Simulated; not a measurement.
**From PBE to G0W0: TeWO (2H monolayer (Janus))**

Aim: the quasiparticle gap of TeWO (2H monolayer (Janus)), starting from PBE.

Method: PBE, then G0W0 on it, plane waves, PAW.

### 1. Set-up

The cell holds 3 atoms: 1 W, 1 O and 1 Te. Cell: a = 3.187 Å, b = 3.187 Å, c = 29.300 Å, α = 90.0°, β = 90.0°, γ = 120.0°. Vacuum lies along c.

The structure was relaxed with PBE. The runs that relaxed it are not among those shown. Spin-orbit coupling is left out unless a step names it. The Coulomb interaction is cut off across the vacuum.

### 2. Bands along the symmetry lines

The cheap functional maps the bands first; the places of the edges decide which points the dearer methods must see.

This step: DFT, PBE, plane waves, PAW; PAW set soft_1.

input.yaml reads:

```yaml
crystal:
  lattice:
    - [3.1874273731, 0.0, 0.0]
    - [-1.5937136866, 2.7603930778, 0.0]
    - [0.0, 0.0, 29.3]
  atoms:
    - { symbol: W, position: [0.3333333333, 0.6666666667, 0.5153992336] }
    - { symbol: O, position: [0.6666666667, 0.3333333333, 0.5520064464] }
    - { symbol: Te, position: [0.6666666667, 0.3333333333, 0.4479935536] }
  periodic: [true, true, false]
kpoints:
  mp_grid: { grid: [9, 9, 1] }
  band_path:
    path:
      - [0, 0, 0]
      - [0.5, 0, 0]
      - [0.3333333333333, 0.3333333333333, 0]
      - [0, 0, 0]
    npoints: 10
hamiltonian:
  xc: pbe
  pseudopotentials: { kind: paw, paw: { folder: soft_1 } }
scf:
  occupations: { method: fermi_dirac, width: 0.02 }
  n_extra_bands: 5
output:
  eigenvalues: true
  write_density: true
  write_potential: true
  elf: true
  volumetric_format: npy
```

Launch:

```bash
> dft run input.yaml --threads 8 --pin off --max-ram 17510MiB --backend cpu --events-out ev --progress --plain --runs-dir out
```

Numbers of over 12 decimals in the logs are rounded to 6 here.

The log of the run:

```text
scf.n_extra_bands = 5 over 18 filled bands (N_el = 36.0): the run solves 23 bands
Engine: dft, aarch64-unknown-linux-gnu
Pseudopotentials: kind: paw
Pseudopotential: W, paw, valence charge 14, recommended cutoff 420 eV (normal), soft_1/W.paw
Pseudopotential: O, paw, valence charge 6, recommended cutoff 420 eV (normal), soft_1/O.paw
Pseudopotential: Te, paw, valence charge 16, recommended cutoff 420 eV (normal), soft_1/Te.paw
Functional definition: PBE
  parameter kappa = 0.804
  parameter beta = 0.066725
  exchange = pbe_x(kappa = kappa, mu = beta*pi^2/3)
  correlation = pbe_c(beta = beta)
Crystal: 3 atoms, lattice volume = 257.798 Å³
Basis set: ecut = 420 eV, 5113 PW (Γ)
Bands: 23, of which v1, the nominal top of the filled ones, is band 18 counted from 1 (17 counted from 0)
Symmetry: 6 space group operations
Space group: P3m1 (ITA 156), of the structure as read, at distance tolerance 6.4e-5 Å
k-points: 12 of 81 (time reversal used)
Non-local potential: W, projectors of the file, l = 0: 3, l = 1: 2, l = 2: 2, l = 3: 1
Non-local potential: O, projectors of the file, l = 0: 2, l = 1: 2, l = 2: 1
Non-local potential: Te, projectors of the file, l = 0: 2, l = 1: 2, l = 2: 2, l = 3: 1
PAW form: soft (Blöchl's): semilocal exchange-correlation on the pseudo side does not see the compensation charge
PAW one-centre angular grid: W, 590 points (default); XC on 64 Gauss nodes
PAW one-centre angular grid: O, 110 points (default); XC on 64 Gauss nodes
PAW one-centre angular grid: Te, 590 points (default); XC on 64 Gauss nodes
Initial density: superposition of atomic densities (neutral atoms: chi_scale 0, normalization atom)
Initial wavefunctions: pseudopotential atomic-orbital guess
Functional: x = pbe(κ = 0.804, μ = 0.219515), c = pbe(β = 0.066725)
SCF iter   1: F=—  HF=-17934.597031 eV  |F-HF|=—  |Δ(HF+E_count)|=         —  Δρ=4.79e-2  dr2=1.10e1  ethr=3.10e-3  ⟨swp⟩=16.5  Hψ=2452  notcnv=0
preconditioner: auto → Resta (q_TF=auto, 1.965 Å⁻¹)  ε∞=2.1  [insulator: Δε(μ)=1.801 eV  Ē_g=8.724 eV  σ=0.020 eV  W_gap=1.00  n_scr=18 (ndim 8)  ℏωp=9.3 eV  f_vac=0.764  D(μ)=0.00/eV (n_scr^D=0)  ε∞_Penn≈2.1  vacuum switching on, ρ_ref=5.5e-3 e/Å³]
SCF iter   2: F=—  HF=-17935.962870 eV  |F-HF|=—  |Δ(HF+E_count)|=    1.37e0  Δρ=7.06e-2  dr2=5.59e1  ethr=3.10e-3  ⟨swp⟩=6.7  Hψ=956  notcnv=0  defer=12  recentre
preconditioner: auto → LDOS  [insulator: Δε(μ)=0.115 eV  Ē_g=8.794 eV  σ=0.020 eV  W_gap=0.87  n_scr=18 (ndim 8)  ℏωp=9.8 eV  f_vac=0.767  D(μ)=0.40/eV (n_scr^D=4)  ε∞_Penn≈2.2  β→1.0]
SCF iter   3: F=—  HF=-17933.291474 eV  |F-HF|=—  |Δ(HF+E_count)|=    2.67e0  Δρ=2.54e-2  dr2=3.75e0  ethr=3.10e-3  ⟨swp⟩=5.8  Hψ=933  notcnv=0  defer=4
SCF iter   4: F=—  HF=-17932.808048 eV  |F-HF|=—  |Δ(HF+E_count)|=   4.83e-1  Δρ=5.82e-3  dr2=4.75e-1  ethr=3.10e-3  ⟨swp⟩=3.8  Hψ=603  notcnv=0  defer=12
SCF iter   5: F=—  HF=-17932.754171 eV  |F-HF|=—  |Δ(HF+E_count)|=   5.39e-2  Δρ=3.51e-3  dr2=4.43e-2  ethr=1.32e-3  ⟨swp⟩=3.5  Hψ=534  notcnv=0  defer=5
SCF iter   6: F=—  HF=-17932.750708 eV  |F-HF|=—  |Δ(HF+E_count)|=   3.46e-3  Δρ=8.15e-4  dr2=2.44e-3  ethr=1.23e-4  ⟨swp⟩=4.0  Hψ=632  notcnv=0  defer=5
SCF iter   7: F=—  HF=-17932.750526 eV  |F-HF|=—  |Δ(HF+E_count)|=   1.81e-4  Δρ=2.38e-4  dr2=1.01e-4  ethr=6.77e-6  ⟨swp⟩=4.3  Hψ=704  notcnv=0  defer=5
SCF iter   8: F=—  HF=-17932.750617 eV  |F-HF|=—  |Δ(HF+E_count)|=   9.03e-5  Δρ=7.27e-5  dr2=1.68e-5  ethr=2.82e-7  ⟨swp⟩=3.8  Hψ=705  notcnv=0  defer=5
SCF iter   9: F=—  HF=-17932.750520 eV  |F-HF|=—  |Δ(HF+E_count)|=   9.72e-5  Δρ=1.82e-5  dr2=9.53e-7  ethr=4.66e-8  ⟨swp⟩=3.1  Hψ=467  notcnv=0  defer=5
SCF iter  10: F=-17932.750521 eV  HF=-17932.750521 eV  |F-HF|=3.75e-8  |Δ(HF+E_count)|=   1.66e-6  Δρ=4.16e-6  dr2=3.83e-8  ethr=2.78e-10  ⟨swp⟩=11.0  Hψ=1758  notcnv=0
SCF 1 converged in 10 iterations: F = -17932.750521 eV  dr2 = 3.83e-8
  greatest PAW one-centre occupation: 0.999 electrons in one spin orbital (limit 2), on the W atom at site 0 (counted from 0), in its partial waves of l = 0
NSCF: frozen V_eff on 31 k-points
WARN: The output density's exchange-correlation potential varies sharply where the density is thin. Do not read a vacuum level from v_tot or v_xc, or from such a field of the output density. On a cell that repeats whose density bears no net charge and no dipole along the vacuum's axis use v_es (v_loc + v_h of the components); under efield.dipole_correction with no amplitude use v_es + v_field, which holds any externa [...]
SCF converged after 10 iterations
Free energy (F): -17932.750521 eV
Harris-Foulkes:  -17932.750521 eV  (|F-HF|=3.75e-8)
Internal energy: -17932.750521 eV  (E = F + TS)
E sigma→0 (E₀):  -17932.750521 eV
Fermi energy:    -4.266610 eV
--- Per-component energies (eV) ---
  E_band       = -1048.887725
  E_kinetic    = 760.867173
  E_local      = -80082.694085  (includes V_loc(G=0)·N_el)
  E_nonlocal   = 93.848366
  E_hartree    = 39602.042434
  E_xc         = -460.874748
  E_vxc        = -423.578454  (∫ρ·V_xc dr)
  E_paw        = -13411.550134  (= ΣΔE_a)
  E_vpaw       = -601.407925  (= ΣTr[D̂ρ^β])
  E_aug_tail   = 0.000963  (compensation charges beyond the density's cutoff)
  E_ewald      = 35565.609510
  E_smearing   = -0.000000  (= −TS)
  E_closure    = -0.000000  (closes the sum)
  Σ components = -17932.750521   (vs F -17932.750521, Δ=0.00e0)
--- Band table (eV; the first three rows and the last of 12) ---
  k-point 0: bands = [... 14 lower, -8.9984, -5.7485, -5.7485, -4.5968, -2.4552 (-2.4552°), -2.4552 (-2.4552°), -2.2989 (-2.2991°), -1.2131, ... 1 higher]
  k-point 1: bands = [... 14 lower, -8.7748, -6.2902, -5.8885, -4.7445, -2.6774 (-2.6773°), -2.3410 (-2.3410°), -2.0774 (-2.0775°), -1.6711, ... 1 higher]
  k-point 2: bands = [... 14 lower, -8.4283, -7.7244, -6.0878, -5.3738, -3.3702, -2.4045, -2.1423 (-2.1423°), -1.2803, ... 1 higher]
  k-point 11: bands = [... 14 lower, -9.4809, -9.2679, -7.4673, -5.8658, -3.8359, -3.0157, -1.4271, -0.9878, ... 1 higher]
  ° read free of the cell's end (the report's vacuum.weakly_bound_levels)
```

The job ended after 3.3 s (8 threads of Arm Neoverse V1, shared host; peak memory 0.66 GiB; 24 s of CPU time).

This step gave:

- filled bands: 18
- gap: 0.7011 eV
- valence top at: Γ
- conduction bottom at: k = (0.400, 0.000, 0.000)
- least direct gap: 1.598 eV
- cell height: 29.30 Å
- thickness between outer atoms: 3.048 Å
- ionisation potential (top face): 5.842 eV
- electron affinity (top face): 5.141 eV

The gap is indirect, with the least direct gap 0.90 eV higher.

The electronic bands at the labelled points (eV, zero at the top of the highest nominally filled band):

```csv
point,band 15,band 16,band 17,band 18,band 19,band 20,band 21,band 22
Γ,-4.40,-1.15,-1.15,0.00,2.14,2.14,2.30,3.38
halfway,-3.91,-3.42,-1.52,-0.95,1.05,2.13,2.55,3.54
M,-4.90,-3.14,-1.49,-1.20,0.71,2.11,2.57,3.76
halfway,-4.83,-3.51,-2.99,-0.93,0.75,1.84,2.82,3.12
K,-4.88,-4.67,-2.87,-1.27,0.76,1.58,3.17,3.61
halfway,-3.84,-3.40,-2.55,-0.85,0.96,1.88,2.51,3.26
Γ,-4.40,-1.15,-1.15,0.00,2.14,2.14,2.30,3.38
```

Valence density in the ca plane at fractional y = 0.333, with atoms of O and Te within 0.2 Å of it. It is the smooth field of the valence electrons, not physical close to the nuclei.

Ten steps, logarithmic in the rise over the least value, from '0' (0 e/Å³) to '9' (16 e/Å³), each cell a mean:
```
00000000000013454322223432100000000000000000
00000000000124787532225665200000000000000000
00000000000125899532135886200000000000000000
00000000000124787432224664200000000000000000
00000000000012344322223332100000000000000000
00000000000001222222332210000000000000000000
00000000000001111222332100000000000000000000
00000000000011222222332210000000000000000000
```
Columns run along c (16.0 Å, from fractional 0.26 to 0.81 of the cell), rows up along a (3.2 Å). Atoms in or near the plane, at fractional coordinates: O at (0.55, 0.67), Te at (0.45, 0.67).

Electrostatic potential energy in the ca plane at fractional y = 0.333, with atoms of O and Te within 0.2 Å of it. With pseudopotentials it is smooth inside the atoms' cores, unlike the true potential.

Ten even steps from '0' (-39 eV) to '9' (1 eV), each cell a mean:
```
99999999999875101477777679999999999999999999
99999999999861374057884004999999999999999999
99999999999851698047881002999999999999999999
99999999999861263157884015999999999999999999
99999999999885211577667789999999999999999999
99999999999988767776446789999999999999999999
99999999999988888875335789999999999999999999
99999999999988766776556789999999999999999999
```
Columns run along c (16.0 Å, from fractional 0.26 to 0.81 of the cell; values clipped at the 3rd and 97th percentile), rows up along a (3.2 Å). Atoms in or near the plane, at fractional coordinates: O at (0.55, 0.67), Te at (0.45, 0.67).

### 3. G0W0 on the 6×6×1 mesh

G0W0 replaces the xc potential by the self-energy, built once from these orbitals. Only a window of levels is corrected, while the sums run over the empty bands that the input names. This step takes PAW set soft_1 files.

This step: G0W0 on PBE, plane waves, PAW; PAW set soft_1.

input.yaml, the sections that differ from step 2:

```yaml
kpoints:
  mp_grid: { grid: [6, 6, 1] }
scf:
  occupations: { method: fixed }
  convergence: { dr2_threshold: 1.0e-10 }
gw:
  n_empty_bands: 499
  ecut_chi: 90.0
  qp_bands: [v2, c2]
  qp_kpoints: band_edges
  screening: { model: contour_deformation }
# crystal, hamiltonian: as in step 2
# output: removed
```

The log of the run:

```text
[...]
Crystal: 3 atoms, lattice volume = 257.798 Å³
Basis set: ecut = 420 eV, 5113 PW (Γ)
Bands: 22, of which v1, the nominal top of the filled ones, is band 18 counted from 1 (17 counted from 0)
Symmetry: 6 space group operations
[...]
k-points: 7 of 36 (time reversal used)
[...]
SCF iter   1: F=—  HF=-17934.594840 eV  |F-HF|=—  |Δ(HF+E_count)|=         —  Δρ=4.80e-2  dr2=1.10e1  ethr=3.10e-3  ⟨swp⟩=7.9  Hψ=912  notcnv=0  defer=14
[...]
SCF iter  15: F=-17932.751478 eV  HF=-17932.751478 eV  |F-HF|=5.09e-11  |Δ(HF+E_count)|=  5.09e-11  Δρ=4.44e-8  dr2=5.20e-12  ethr=1.00e-12  ⟨swp⟩=13.1  Hψ=940  notcnv=0
SCF 1 converged in 15 iterations: F = -17932.751478 eV  dr2 = 5.20e-12
[...]
NSCF: frozen V_eff on 7 k-points
G₀W₀ screening: q 1/7
[... further progress lines ...]
SCF converged after 15 iterations
Free energy (F): -17932.751478 eV
[...]
Internal energy: -17932.751478 eV  (E = F + TS)
E sigma→0 (E₀):  -17932.751478 eV
Fermi energy:    -4.596438 eV
[...]
--- Band table (eV; the first three rows and the last of 7) ---
  k-point 0: bands = [... 14 lower, -8.9977, -5.7465, -5.7465, -4.5964, -2.4537 (-2.4537°), -2.4537 (-2.4537°), -2.2976, -1.2125]
  k-point 1: bands = [... 14 lower, -8.5805, -6.9283, -6.0002, -5.0142, -2.8996, -2.3194 (-2.3193°), -2.2937, -1.6158]
  k-point 2: bands = [... 14 lower, -9.4903, -7.9588, -6.1239, -5.8750, -3.8353, -2.5832, -1.8634, -0.8539]
  k-point 6: bands = [... 14 lower, -9.4809, -9.2675, -7.4666, -5.8638, -3.8339, -3.0140, -1.4254, -0.9860]
  ° read free of the cell's end (the report's vacuum.weakly_bound_levels)
--- G₀W₀: contour deformation, 7 samples at zero and on the imaginary axis and 2 off it, 36 q-points, 499 empty bands' worth ---
  eigenvalues of the whole cell's RPA ε∞ on this k-mesh (on a slab, of 1 + 4πα/V) = 1.1632, 4.2679, 4.2679; static W/v taken at q = 0 is 0.451223
  gw.qp_kpoints: band_edges: 7 of 7 stored k-points solved, in 1 pass; an edge of the gap read off the rows below is read off those points alone
    ik  band        ε_KS         Σx   Σc(E_QP)       V_xc       Z   E_QP_lin       E_QP  E_QP is
     0    17     -5.7465   -20.4329     0.8839   -19.3644  0.7123    -5.9320    -5.9311  root
     0    18     -4.5964   -19.9953     1.1809   -18.7028  0.7069    -4.7083    -4.7080  root
     0    19     -2.4537   -16.4565    -4.0231   -21.1030  0.7083    -1.8113    -1.8303  root
     0    20     -2.4537   -16.4565    -4.0231   -21.1030  0.7083    -1.8113    -1.8303  root
     1    17     -6.0002   -19.7871     0.8786   -18.6794  0.7152    -6.2313    -6.2293  root
     1    18     -5.0142   -21.0443     1.4397   -19.4941  0.7027    -5.1250    -5.1247  root
     1    19     -2.8996   -13.6608    -3.7230   -17.8361  0.7203    -2.4430    -2.4473  root
     1    20     -2.3194   -16.2613    -3.9298   -20.7611  0.7027    -1.7342    -1.7494  root
     2    17     -6.1239   -19.0785     1.0689   -17.7033  0.7257    -6.4335    -6.4302  root
     2    18     -5.8750   -20.3285     1.7473   -18.3999  0.6942    -6.0577    -6.0563  root
     2    19     -3.8353   -13.9253    -3.6563   -18.0368  0.7203    -3.3726    -3.3802  root
     2    20     -2.5832   -15.7197    -4.0671   -20.2754  0.7040    -2.0881    -2.0947  root
     3    17     -6.0855   -18.8521     1.2870   -17.2249  0.7318    -6.4297    -6.4257  root
     3    18     -5.7971   -20.6342     1.9156   -18.5483  0.7021    -5.9689    -5.9674  root
     3    19     -3.8800   -12.9406    -3.8492   -17.2020  0.7211    -3.4614    -3.4679  root
     3    20     -2.4874   -16.4883    -4.4707   -21.4613  0.6951    -1.9757    -1.9851  root
     4    17     -7.1489   -18.2986     1.4672   -16.4716  0.7252    -7.5119    -7.5088  root
     4    18     -5.4416   -20.4105     1.3466   -18.8934  0.7079    -5.6129    -5.6122  root
     4    19     -3.6353   -14.6000    -3.5039   -18.5674  0.7200    -3.1635    -3.1717  root
     4    20     -2.7171   -14.2836    -4.0797   -18.8027  0.7055    -2.2802    -2.2778  root
     5    17     -7.5991   -20.1891     2.7008   -17.1233  0.7041    -7.9690    -7.9641  root
     5    18     -5.5922   -19.4894     1.1704   -18.0980  0.7117    -5.8146    -5.8132  root
     5    19     -3.8191   -14.1540    -3.6846   -18.2800  0.7138    -3.3700    -3.3778  root
     5    20     -2.7837   -15.6414    -4.2137   -20.3583  0.6919    -2.2823    -2.2806  root
     6    17     -7.4666   -20.9071     2.7851   -17.7933  0.7019    -7.7991    -7.7953  root
     6    18     -5.8638   -18.4172     0.8064   -17.3658  0.7130    -6.1108    -6.1088  root
     6    19     -3.8339   -15.1495    -3.9502   -19.5400  0.7012    -3.3851    -3.3935  root
     6    20     -3.0140   -14.7984    -3.7139   -19.0252  0.7096    -2.4914    -2.5012  root
```

Elapsed: 3.5 min, on 8 threads; peak memory 7.1 GiB.

Numbers from this step:

| Quantity | Value |
| --- | --- |
| bands summed | 517 |
| plane waves in the screening matrix | 543 |
| q-points in the mesh | 36 |
| G0W0 gap on the mesh | 1.240 eV |
| k of the valence top | 0, 0, 0 |
| k of the conduction bottom | 0, -0.5, 0 |
| starting gap on the mesh | 0.7164 eV |
| Z at the valence top | 0.7069 |
| Z at the conduction bottom | 0.7211 |
| least direct G0W0 gap on the computed points | 2.435 eV |

The gap on the mesh goes from 0.72 eV to 1.24 eV, a correction of +0.52 eV. Between the two edge states, bare exchange in place of the xc potential would open the gap by 5.55 eV, and correlation takes back 5.03 eV.

(Continued in part 2 of 2.)

[Paths, hosts, dates, memory and timing lines, banners, echoed tables and standing remarks are left out of the program output.]

[Logs are printed without paths, hosts, clocks, repeated set-up lines and the standing remarks that a program may print on its own settings, such as how far it seeks lower states.]

[Runs of the session that timed out or met a known fault of the program may be left out.]

[Cells called generated may have been cut or substituted from an entry of the Crystallography Open Database or the Materials Project.]

[Hosts, paths, dates, database ids (printed as entryN), source tags and the programs' standing remarks are cut or masked in the printed files.]
